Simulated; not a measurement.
**Simulated STM of Cu(110)-(2x1)-Sn surface alloy**

Wanted: filled- and empty-state images of Cu(110)-(2x1)-Sn surface alloy.

Main program and level: unnamed code; plane-wave DFT, LDA, built-in PAW, in the first sound run; inputs show where later runs differ.

Most raw output is cut from this account.

### 1. Starting point

The cell holds 10 atoms: 9 Cu and 1 Sn. Cell: a = 3.610 Å, b = 5.105 Å, c = 22.517 Å, α = 90.0°, β = 90.0°, γ = 90.0°. Vacuum lies along c.

Structure file:

```cif
data_structure
_symmetry_space_group_name_H-M 'P 1'
_symmetry_Int_Tables_number 1
_cell_length_a 3.6100
_cell_length_b 5.1053
_cell_length_c 22.5173
_cell_angle_alpha 90.000
_cell_angle_beta 90.000
_cell_angle_gamma 90.000
_cell_volume 415.00
loop_
_atom_site_label
_atom_site_type_symbol
_atom_site_fract_x
_atom_site_fract_y
_atom_site_fract_z
_atom_site_occupancy
Cu1 Cu 0.00000 0.00000 0.37749 1
Cu2 Cu 0.00000 0.50000 0.37749 1
Cu3 Cu 0.50000 0.25000 0.43417 1
Cu4 Cu 0.50000 0.75000 0.43417 1
Cu5 Cu 0.00000 0.00000 0.49085 1
Cu6 Cu 0.00000 0.50000 0.49085 1
Cu7 Cu 0.50000 0.25000 0.54753 1
Cu8 Cu 0.50000 0.75000 0.54753 1
Cu9 Cu 0.00000 0.00000 0.60422 1
Sn10 Sn 0.00000 0.50000 0.62251 1
```

### 2. Relaxing the slab

The structure is relaxed first, because levels and dipoles at a surface follow the positions of the outer atoms.

File input.yaml:

```yaml
crystal:
  lattice:
    - [3.61, 0.0, 0.0]
    - [0.0, 5.1053109602, 0.0]
    - [0.0, 0.0, 22.5173109602]
  atoms:
    - { symbol: Cu, position: [0.0, 0.0, 0.3774873481] }
    - { symbol: Cu, position: [0.0, 0.5, 0.3774873481] }
    - { symbol: Cu, position: [0.5, 0.25, 0.4341694156] }
    - { symbol: Cu, position: [0.5, 0.75, 0.4341694156] }
    - { symbol: Cu, position: [0.0, 0.0, 0.4908514831] }
    - { symbol: Cu, position: [0.0, 0.5, 0.4908514831] }
    - { symbol: Cu, position: [0.5, 0.25, 0.5475335506] }
    - { symbol: Cu, position: [0.5, 0.75, 0.5475335506] }
    - { symbol: Cu, position: [0.0, 0.0, 0.6042156181] }
    - { symbol: Sn, position: [0.0, 0.5, 0.6225126519] }
kpoints:
  mp_grid: { grid: [8, 6, 1] }
hamiltonian:
  xc: lda
scf:
  occupations: { method: fermi_dirac, width: 0.1 }
  convergence: { dr2_threshold: 1.0e-08 }
efield:
  axis: 3
  dipole_correction: true
  ramp_position: 0.97
  ramp_width: 0.06
relax:
  f_tol: 0.015
  max_steps: 90
  constraints: [{ sites: [0, 1, 2, 3] }]
output:
  write_potential: true
  write_density: true
  volumetric_format: npy
```

On the command line:

```
dft run input.yaml --threads 4 --pin off --max-ram 6144MiB --backend cpu --events-out ev --progress --plain --runs-dir out
```

Elapsed: 2.2 min, on 4 threads of Arm Neoverse V1, shared host; peak memory 1.5 GiB; 8.6 min of CPU time.

Step by step:

```csv
step,energy less that of the first step (eV),largest force component (eV/Å)
1,0.0000,0.6329
2,-0.1279,0.3835
3,-0.1751,0.0942
4,-0.1779,0.0139
```

Forces are held to the 4 operations that the run works with; a distortion that breaks them can't arise in this run.

The atoms that moved most (Å):

```csv
atom,dx,dy,dz,length
Cu9,0.000,0.000,-0.271,0.271
Sn10,0.000,0.000,-0.252,0.252
Cu5,0.000,0.000,-0.127,0.127
Cu7,0.000,-0.020,-0.120,0.122
Cu8,0.000,0.020,-0.120,0.122
Cu6,0.000,0.000,-0.088,0.088
```

Numbers from this step:

* energy at zero smearing: -64877.1508 eV
* work function, upper face: 4.668 eV
* work function, lower face: 4.748 eV
* dipole along the normal: 0.008117 e·Å
* step between the vacuum levels: -0.07970 eV

The relaxation took 4 steps and lowered the energy by 0.18 eV; the largest force on the free atoms ends at 0.014 eV/Å.

The work function of the upper face is 4.67 eV.

### 3. Images and spectra

This step: plane-wave DFT, LDA, built-in PAW; Tersoff-Hamann images.

In the Tersoff-Hamann model the current follows the density of the states between the Fermi level and the bias, at the tip's place. That density is a faint tail, so the mesh is dense, empty bands are added and converged tightly, and narrow windows give the spectrum.

File input.yaml:

```yaml
crystal:
  lattice:
    - [3.61, 0.0, 0.0]
    - [0.0, 5.1053109602, 0.0]
    - [0.0, 0.0, 22.5173109602]
  atoms:
    - { symbol: Cu, position: [0.0, 0.0, 0.3774873481] }
    - { symbol: Cu, position: [0.0, 0.5, 0.3774873481] }
    - { symbol: Cu, position: [0.5, 0.25, 0.4341694156] }
    - { symbol: Cu, position: [0.5, 0.75, 0.4341694156] }
    - { symbol: Cu, position: [0.0, 0.0, 0.4852009365] }
    - { symbol: Cu, position: [0.0, 0.5, 0.4869432111] }
    - { symbol: Cu, position: [0.5, 0.2461447551, 0.5421829715] }
    - { symbol: Cu, position: [0.5, 0.7538552449, 0.5421829715] }
    - { symbol: Cu, position: [0.0, 0.0, 0.5921890277] }
    - { symbol: Sn, position: [0.0, 0.5, 0.611303008] }
kpoints:
  mp_grid: { grid: [16, 12, 1] }
hamiltonian:
  xc: lda
scf:
  occupations: { method: fermi_dirac, width: 0.05 }
  convergence: { dr2_threshold: 1.0e-09 }
  n_extra_bands: 22
efield:
  axis: 3
  dipole_correction: true
  ramp_position: 0.97
  ramp_width: 0.06
output:
  band_densities:
    - { e_range: [-0.3, 0] }
    - { e_range: [-1.0, 0] }
    - { e_range: [-2.0, 0] }
    - { e_range: [0, 0.3] }
    - { e_range: [0, 1.0] }
    - { e_range: [0, 2.0] }
    - { e_range: [-2.0, -1.8] }
    - { e_range: [-1.8, -1.6] }
    - { e_range: [-1.6, -1.4] }
    - { e_range: [-1.4, -1.2] }
    - { e_range: [-1.2, -1.0] }
    - { e_range: [-1.0, -0.8] }
    - { e_range: [-0.8, -0.6] }
    - { e_range: [-0.6, -0.4] }
    - { e_range: [-0.4, -0.2] }
    - { e_range: [-0.2, 0.0] }
    - { e_range: [0.0, 0.2] }
    - { e_range: [0.2, 0.4] }
    - { e_range: [0.4, 0.6] }
    - { e_range: [0.6, 0.8] }
    - { e_range: [0.8, 1.0] }
    - { e_range: [1.0, 1.2] }
    - { e_range: [1.2, 1.4] }
    - { e_range: [1.4, 1.6] }
    - { e_range: [1.6, 1.8] }
    - { e_range: [1.8, 2.0] }
  band_residual_tolerance: 0.0001
  dos: { projected: true, e_range: [-5, 4] }
  write_potential: true
  write_density: true
  volumetric_format: npy
```

The job ended after 2.8 min (4 threads; peak memory 3.2 GiB; 11 min of CPU time).

Numbers from this step:

- energy at zero smearing: -64877.1106 eV
- work function, upper face: 4.679 eV
- work function, lower face: 4.754 eV
- dipole along the normal: 0.007616 e·Å
- decay constant at -0.3 V: 1.156 Å⁻¹
- decay constant at -1 V: 1.203 Å⁻¹
- decay constant at -2 V: 1.244 Å⁻¹
- decay constant at +0.3 V: 1.159 Å⁻¹
- decay constant at +1 V: 1.150 Å⁻¹
- decay constant at +2 V: 1.124 Å⁻¹
- step between the vacuum levels: -0.07478 eV

Tip height over the top atom over a1 and a2. Constant current at the density 2.415e-04 e/Å^3, sample bias -1 V.

Ten even steps from '0' (2.50 Å) to '9' (3.30 Å):
```
3333322211000000112223333
4444333221110011122333444
5555444332211112233444555
6666655443332233344556666
7777766655444444556667777
8888877666555555666778888
9999888776665566677888999
9999988877666666778889999
9999998877666666778899999
9999988877666666778889999
9999888776665566677888999
8888877666555555666778888
7777766655444444556667777
6666655443332233344556666
5555444332211112233444555
4444333221110011122333444
3333322211000000112223333
3333322110000000011223333
```
Columns: a1 from 0 to 0.96; rows upwards: a2 from 0 to 0.944.

Tip height over the top atom over a1 and a2. Constant current at the density 1.970e-06 e/Å^3, sample bias -1 V.

Values in Å, 12 rows by 16 columns, each cell a mean:
```
4.92 4.91 4.91 4.89 4.87 4.86 4.84 4.83 4.83 4.84 4.85 4.86 4.88 4.90 4.91 4.92
4.96 4.96 4.95 4.93 4.92 4.90 4.89 4.88 4.87 4.88 4.89 4.91 4.92 4.94 4.95 4.96
5.03 5.03 5.02 5.00 4.99 4.97 4.95 4.94 4.94 4.95 4.96 4.97 4.99 5.01 5.02 5.03
5.08 5.08 5.07 5.05 5.04 5.02 5.01 5.00 4.99 5.00 5.01 5.03 5.04 5.06 5.07 5.08
5.12 5.12 5.11 5.10 5.08 5.07 5.05 5.04 5.04 5.05 5.06 5.07 5.09 5.10 5.12 5.12
5.14 5.14 5.13 5.11 5.10 5.08 5.07 5.06 5.06 5.06 5.07 5.09 5.10 5.12 5.13 5.14
5.13 5.13 5.12 5.10 5.09 5.07 5.06 5.05 5.05 5.05 5.06 5.08 5.09 5.11 5.12 5.13
5.10 5.10 5.09 5.07 5.06 5.04 5.03 5.02 5.02 5.02 5.03 5.05 5.06 5.08 5.09 5.10
5.04 5.04 5.03 5.02 5.00 4.98 4.97 4.96 4.96 4.96 4.97 4.99 5.01 5.02 5.03 5.04
4.99 4.98 4.97 4.96 4.94 4.93 4.91 4.90 4.90 4.91 4.92 4.93 4.95 4.97 4.98 4.99
4.93 4.92 4.91 4.90 4.88 4.87 4.85 4.84 4.84 4.85 4.86 4.87 4.89 4.91 4.92 4.93
4.90 4.90 4.89 4.88 4.86 4.84 4.83 4.82 4.82 4.82 4.83 4.85 4.87 4.88 4.89 4.90
```
Columns: a1 from 0 to 0.96; rows upwards: a2 from 0 to 0.944.

Tip height over the top atom over a1 and a2. Constant current at the density 3.631e-04 e/Å^3, sample bias -2 V.

Values in Å, 12 rows by 16 columns, each cell a mean:
```
2.84 2.83 2.80 2.77 2.72 2.66 2.61 2.57 2.57 2.59 2.63 2.68 2.74 2.78 2.82 2.83
2.93 2.92 2.89 2.85 2.80 2.74 2.69 2.65 2.64 2.66 2.71 2.76 2.82 2.87 2.90 2.92
3.07 3.06 3.03 2.99 2.94 2.88 2.83 2.79 2.78 2.80 2.85 2.90 2.96 3.01 3.04 3.06
3.17 3.16 3.14 3.10 3.05 2.99 2.94 2.89 2.88 2.91 2.95 3.01 3.07 3.11 3.15 3.17
3.26 3.25 3.23 3.19 3.14 3.08 3.03 2.99 2.98 3.00 3.05 3.10 3.16 3.20 3.24 3.26
3.29 3.28 3.26 3.22 3.17 3.11 3.06 3.02 3.01 3.03 3.08 3.14 3.19 3.23 3.27 3.29
3.27 3.26 3.24 3.20 3.15 3.09 3.04 3.00 2.99 3.01 3.06 3.12 3.17 3.22 3.25 3.27
3.22 3.21 3.18 3.14 3.09 3.03 2.98 2.94 2.93 2.95 3.00 3.06 3.11 3.16 3.19 3.21
3.10 3.09 3.06 3.02 2.97 2.91 2.86 2.81 2.80 2.83 2.87 2.93 2.99 3.04 3.07 3.09
2.98 2.97 2.94 2.91 2.85 2.80 2.74 2.70 2.69 2.71 2.76 2.82 2.87 2.92 2.96 2.98
2.86 2.85 2.82 2.78 2.73 2.68 2.63 2.59 2.58 2.60 2.64 2.70 2.75 2.80 2.83 2.85
2.81 2.80 2.78 2.74 2.69 2.64 2.59 2.55 2.54 2.56 2.60 2.66 2.71 2.75 2.79 2.80
```
Columns: a1 from 0 to 0.96; rows upwards: a2 from 0 to 0.944.

Tip height over the top atom over a1 and a2. Constant current at the density 2.522e-06 e/Å^3, sample bias -2 V.

Ten even steps from '_' (4.81 Å) to '@' (5.14 Å):
```
::::::::::::......________________......::::::::::
----------::::::....................::::::--------
============------::::::::::::::::------==========
******++++++++======------------======++++++++****
########******++++++============++++++******######
%%%%%%%%######********++++++++********######%%%%%%
@@@@@@@@%%%%%%######************######%%%%%%@@@@@@
@@@@@@@@@@@@%%%%####################%%%%@@@@@@@@@@
@@@@@@@@@@@@%%%%%%################%%%%%%@@@@@@@@@@
@@@@@@@@@@@@%%%%####################%%%%@@@@@@@@@@
@@@@@@@@%%%%%%######************######%%%%%%@@@@@@
%%%%%%%%######********++++++++********######%%%%%%
########******++++++============++++++******######
******++++++++======------------======++++++++****
============------::::::::::::::::------==========
----------::::::....................::::::--------
::::::::::::......________________......::::::::::
::::::::::......____________________......::::::::
```
Columns: a1 from 0 to 0.96; rows upwards: a2 from 0 to 0.944.

Density over a1 and a2. Constant height 5 Å over the top atom, sample bias -2 V.

Ten even steps from '_' (1.64 × 1e-6 e/Å³) to '@' (3.67 × 1e-6 e/Å³):
```
..............________________________............
::::::::::........________________........::::::::
----------::::::::................::::::::--------
==========--------::::::::::::::::--------========
******++++++======----------------======++++++****
########******++++++============++++++******######
%%%%%%%%%%####****++++++++++++++++****####%%%%%%%%
@@@@@@@@%%%%####********++++********####%%%%@@@@@@
@@@@@@@@@@%%%%####****************####%%%%@@@@@@@@
@@@@@@@@%%%%####********++++********####%%%%@@@@@@
%%%%%%%%%%####****++++++++++++++++****####%%%%%%%%
########******++++++============++++++******######
******++++++======----------------======++++++****
==========--------::::::::::::::::--------========
----------::::::::................::::::::--------
::::::::::........________________........::::::::
..............________________________............
............____________________________..........
```
Columns: a1 from 0 to 0.96; rows upwards: a2 from 0 to 0.944.

The local density of states 4 A over the top atom by energy, zero at the Fermi level; values in e/(Å³ eV):

```csv
energy (eV),mean over the cell,over Sn (atom 10),over Cu (atom 9)
-1.90,3.7e-6,7.7e-6,3.1e-6
-1.70,1.3e-5,2.4e-5,8.2e-6
-1.50,1.3e-5,2.3e-5,8.6e-6
-1.30,7.7e-6,1.3e-5,5.8e-6
-1.10,4.7e-6,7.6e-6,4.1e-6
-0.90,9.0e-6,1.4e-5,1.0e-5
-0.70,4.9e-6,7.1e-6,5.8e-6
-0.50,6.7e-6,1.0e-5,6.6e-6
-0.30,4.7e-5,8.3e-5,2.9e-5
-0.10,4.2e-5,7.5e-5,2.7e-5
0.10,3.8e-5,6.8e-5,2.9e-5
0.30,5.0e-5,8.0e-5,3.4e-5
0.50,4.4e-5,7.8e-5,2.4e-5
0.70,3.1e-5,5.6e-5,2.0e-5
0.90,2.5e-5,4.9e-5,1.4e-5
1.10,1.5e-5,2.4e-5,1.2e-5
1.30,1.1e-5,1.3e-5,1.0e-5
1.50,2.4e-5,2.4e-5,3.2e-5
1.70,4.3e-5,5.2e-5,4.8e-5
1.90,4.6e-5,5.3e-5,5.1e-5
```

States from 0 to 1 eV. Planar mean of the window's density against height over the top atom:

```csv
height over the top atom (Å),planar mean of the window's density (e/Å³)
1.50,0.00753
1.75,0.00486
2.00,0.00302
2.25,0.00182
2.50,0.00108
2.75,6.3e-4
3.00,3.6e-4
3.25,2.1e-4
3.50,1.2e-4
3.75,6.7e-5
4.00,3.8e-5
4.25,2.1e-5
4.50,1.2e-5
4.75,6.6e-6
5.00,3.7e-6
5.25,2.0e-6
5.50,1.1e-6
5.75,6.3e-7
6.00,3.5e-7
6.25,2.0e-7
6.50,1.1e-7
6.75,6.0e-8
7.00,3.3e-8
```

Projected DOS per atom over height of the atomic layer and energy from the Fermi level. Layers: Cu2 Cu2 Cu2 Cu2 CuSn from below.

Ten even steps from '_' (0.06 states/eV) to '@' (5.96 states/eV), each cell a mean:
```
__________
__________
__________
__________
__________
__________
__________
__________
__________
__________
__________
__________
__________
@@++--....
@@++**==--
**====++==
++++++====
==++++**::
::==--++--
..----==..
__::----..
__..::..__
```
Columns: height of the atomic layer (Å) from 8.5 to 13.5 (not evenly spaced); rows upwards: energy from the Fermi level (eV) from -4.97 to 3.92.

Band density in the cb plane at fractional x = 0.000, with atoms of Cu and Sn within 0.2 Å of it.

Values in units of 1e-2 Å⁻³, 8 rows by 16 columns, each cell a mean:
```
0.1 0.5 1.8 3.0 0.5 4.6 0.8 3.5 3.1 0.3 0.1 0.0 0.0 0.0 0.0 0.0
0.0 0.3 0.8 0.4 0.3 0.3 0.3 0.6 0.8 0.5 0.1 0.0 0.0 0.0 0.0 0.0
0.0 0.3 0.6 0.5 0.3 0.5 0.4 0.7 1.0 1.3 0.2 0.0 0.0 0.0 0.0 0.0
0.0 0.3 2.0 5.6 0.6 8.4 1.1 0.8 1.0 1.9 0.4 0.0 0.0 0.0 0.0 0.0
0.0 0.3 1.3 2.9 0.5 4.2 0.7 0.7 0.9 1.8 0.4 0.0 0.0 0.0 0.0 0.0
0.0 0.3 0.6 0.4 0.3 0.3 0.3 0.6 1.0 1.0 0.2 0.0 0.0 0.0 0.0 0.0
0.0 0.4 0.9 0.5 0.3 0.5 0.3 0.8 0.8 0.4 0.1 0.0 0.0 0.0 0.0 0.0
0.1 0.5 2.6 6.0 0.7 9.1 1.2 6.3 5.6 0.3 0.0 0.0 0.0 0.0 0.0 0.0
```
Columns run along c (16.0 Å, from fractional 0.25 to 0.96 of the cell), rows up along b (5.1 Å). Atoms in or near the plane, at fractional coordinates: Cu at (0.38, 0.00), Cu at (0.38, 0.50), Cu at (0.49, 0.00), Cu at (0.49, 0.50), Cu at (0.59, 0.00), Sn at (0.61, 0.50).

Band density in the cb plane at fractional x = 0.000, with atoms of Cu and Sn within 0.2 Å of it.

Values in units of 1e-1 Å⁻³, 8 rows by 16 columns, each cell a mean:
```
0.0 0.1 0.6 1.4 0.1 1.7 0.3 1.2 1.1 0.1 0.0 0.0 0.0 0.0 0.0 0.0
0.0 0.1 0.2 0.1 0.1 0.1 0.1 0.2 0.3 0.1 0.0 0.0 0.0 0.0 0.0 0.0
0.0 0.0 0.2 0.2 0.1 0.2 0.1 0.2 0.3 0.3 0.0 0.0 0.0 0.0 0.0 0.0
0.0 0.1 0.5 1.8 0.1 3.1 0.3 0.2 0.2 0.4 0.1 0.0 0.0 0.0 0.0 0.0
0.0 0.1 0.3 1.0 0.1 1.6 0.2 0.2 0.2 0.4 0.1 0.0 0.0 0.0 0.0 0.0
0.0 0.1 0.2 0.2 0.1 0.1 0.1 0.2 0.3 0.2 0.0 0.0 0.0 0.0 0.0 0.0
0.0 0.1 0.2 0.2 0.1 0.2 0.1 0.2 0.3 0.1 0.0 0.0 0.0 0.0 0.0 0.0
0.0 0.1 1.0 2.7 0.2 3.3 0.4 2.2 2.0 0.1 0.0 0.0 0.0 0.0 0.0 0.0
```
Columns run along c (16.0 Å, from fractional 0.25 to 0.96 of the cell), rows up along b (5.1 Å). Atoms in or near the plane, at fractional coordinates: Cu at (0.38, 0.00), Cu at (0.38, 0.50), Cu at (0.49, 0.00), Cu at (0.49, 0.50), Cu at (0.59, 0.00), Sn at (0.61, 0.50).

Band density in the cb plane at fractional x = 0.000, with atoms of Cu and Sn within 0.2 Å of it.

Ten steps, logarithmic in the rise over the least value, from '0' (0 Å⁻³) to '9' (12 Å⁻³), each cell a mean:
```
00000126874102675100365210000000000000000000
00000013432000232000121100000000000000000000
00000001110000000000000000000000000000000000
00000000000000000000000000000000000000000000
00000011221000111000000011000000000000000000
00000024653001454100000001000000000000000000
00000136985102686200000001100000000000000000
00000125874101575200000001100000000000000000
00000012431000232000000011000000000000000000
00000001110000000000000000000000000000000000
00000000000000000000000000000000000000000000
00000011221000111000010000000000000000000000
00000024663001453100244100000000000000000000
00000127994103786200477310000000000000000000
```
Columns run along c (16.0 Å, from fractional 0.25 to 0.96 of the cell), rows up along b (5.1 Å). Atoms in or near the plane, at fractional coordinates: Cu at (0.38, 0.00), Cu at (0.38, 0.50), Cu at (0.49, 0.00), Cu at (0.49, 0.50), Cu at (0.59, 0.00), Sn at (0.61, 0.50).

By hand: a state at energy E under a flat barrier decays with κ = 0.512 √(barrier in eV) Å⁻¹. For the window at +0.3 V the mean barrier is 4.68 − (+0.15) = 4.53 eV, so κ = 1.09 Å⁻¹ for states at the zone centre; the fit gives 1.16 Å⁻¹. It is larger, as for states with momentum along the surface, which decay faster.

Over the biases and setpoints the corrugation runs from 0.26 to 1.1 Å.

(Continued in part 2 of 2.)

[Logs are printed without paths, hosts, clocks, repeated set-up lines and the standing remarks that a program may print on its own settings, such as how far it seeks lower states.]

[Hosts, paths, dates, database ids (printed as entryN), source tags and the programs' standing remarks are cut or masked in the printed files.]
